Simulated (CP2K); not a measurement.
Methyl vinyl ketone has these distinct C atoms: C1 (bonded to C and 2 H), C2 (bonded to 2 C and H), C3 (bonded to 2 C and O) and C4 (bonded to C and 3 H).

```xyz
11

C    -2.0229   -0.0760    0.3580
C    -0.8352   -0.1788   -0.2529
C     0.4309    0.2481    0.4192
C     1.7104    0.0242   -0.3572
O     0.4328    0.7505    1.5430
H    -2.0776    0.3309    1.3691
H    -2.9474   -0.3898   -0.1255
H    -0.7578   -0.5874   -1.2631
H     1.8338   -1.0474   -0.5788
H     2.5698    0.3848    0.2162
H     1.6631    0.5410   -1.3280
```

Their partial C K spectra (CP2K XAS_TDP, all-electron GAPW, PBEh(45%), aug-cc-pVDZ, TDA, GW2X-corrected core level, no relativity) are given in random order, each times the number of alike atoms.

Gaussian full width 0.5 eV, oscillator strength per eV, alike atoms added, rows of zeros left out:

```csv
E (eV),curve 1,curve 2,curve 3,curve 4
285.75,0.000,0.000,0.003,0.000
286.00,0.000,0.000,0.033,0.001
286.25,0.000,0.000,0.093,0.014
286.50,0.000,0.000,0.066,0.053
286.75,0.000,0.000,0.012,0.051
287.00,0.000,0.000,0.001,0.012
287.25,0.000,0.000,0.000,0.001
287.75,0.008,0.000,0.000,0.000
288.00,0.061,0.000,0.000,0.000
288.25,0.114,0.000,0.000,0.000
288.50,0.054,0.000,0.000,0.000
288.75,0.007,0.001,0.000,0.000
289.75,0.000,0.000,0.000,0.004
290.00,0.000,0.004,0.000,0.030
290.25,0.000,0.014,0.001,0.059
290.50,0.000,0.021,0.007,0.032
290.75,0.000,0.040,0.015,0.005
291.00,0.000,0.042,0.009,0.002
291.25,0.000,0.037,0.011,0.008
291.50,0.000,0.024,0.025,0.014
291.75,0.000,0.015,0.026,0.010
292.00,0.000,0.014,0.014,0.003
292.25,0.000,0.009,0.007,0.003
292.50,0.000,0.005,0.008,0.010
292.75,0.005,0.014,0.011,0.017
293.00,0.018,0.021,0.021,0.012
293.25,0.019,0.019,0.026,0.009
293.50,0.005,0.032,0.017,0.009
293.75,0.001,0.055,0.008,0.010
294.00,0.002,0.048,0.013,0.021
294.25,0.003,0.019,0.014,0.019
294.50,0.004,0.011,0.010,0.005
294.75,0.010,0.018,0.005,0.003
295.00,0.013,0.031,0.006,0.007
295.25,0.007,0.017,0.014,0.011
295.50,0.007,0.004,0.011,0.014
295.75,0.014,0.003,0.006,0.019
296.00,0.013,0.002,0.004,0.011
296.25,0.009,0.002,0.001,0.006
296.50,0.024,0.008,0.001,0.008
296.75,0.039,0.012,0.001,0.008
297.00,0.022,0.005,0.001,0.013
297.25,0.009,0.001,0.001,0.023
```

Q: Which curve belongs to which atom?

Curve 1: C3 (bonded to 2 C and O), leading line at 288.24 eV (f = 0.061 an atom), ionisation energy 295.12 eV, term value 6.88 eV. Curve 2: C4 (bonded to C and 3 H), leading line at 290.83 eV (f = 0.021 an atom), ionisation energy 292.53 eV, term value 1.70 eV. Curve 3: C1 (bonded to C and 2 H), leading line at 286.31 eV (f = 0.052 an atom), ionisation energy 292.77 eV, term value 6.46 eV. Curve 4: C2 (bonded to 2 C and H), leading line at 286.62 eV (f = 0.033 an atom), ionisation energy 292.42 eV, term value 5.80 eV. The leading line of an atom is its first one with 35 % of the strongest within 2.5 eV of its lowest line over the strength cut. A line lies at the core ionisation energy, which rises as an atom loses charge to its neighbours or to a π system, less the term value, which is large for a low π* or σ* orbital with weight on that atom.

Cost of the run (CP2K, core-level spectrum, PBEh(45%), all-electron, C4H6O, 11 atoms, basis aug-cc-pVDZ): 34 s of wall time on 2 threads of Arm Neoverse V1, shared host.

[Banner, clock and machine lines of the logs are left out without a mark of their own.]

[Logs are printed without paths, hosts, clocks, repeated set-up lines and the standing remarks that a program may print on its own settings, such as how far it seeks lower states.]

[Hosts, paths, dates, database ids (printed as entryN), source tags and the programs' standing remarks are cut or masked in the printed files.]
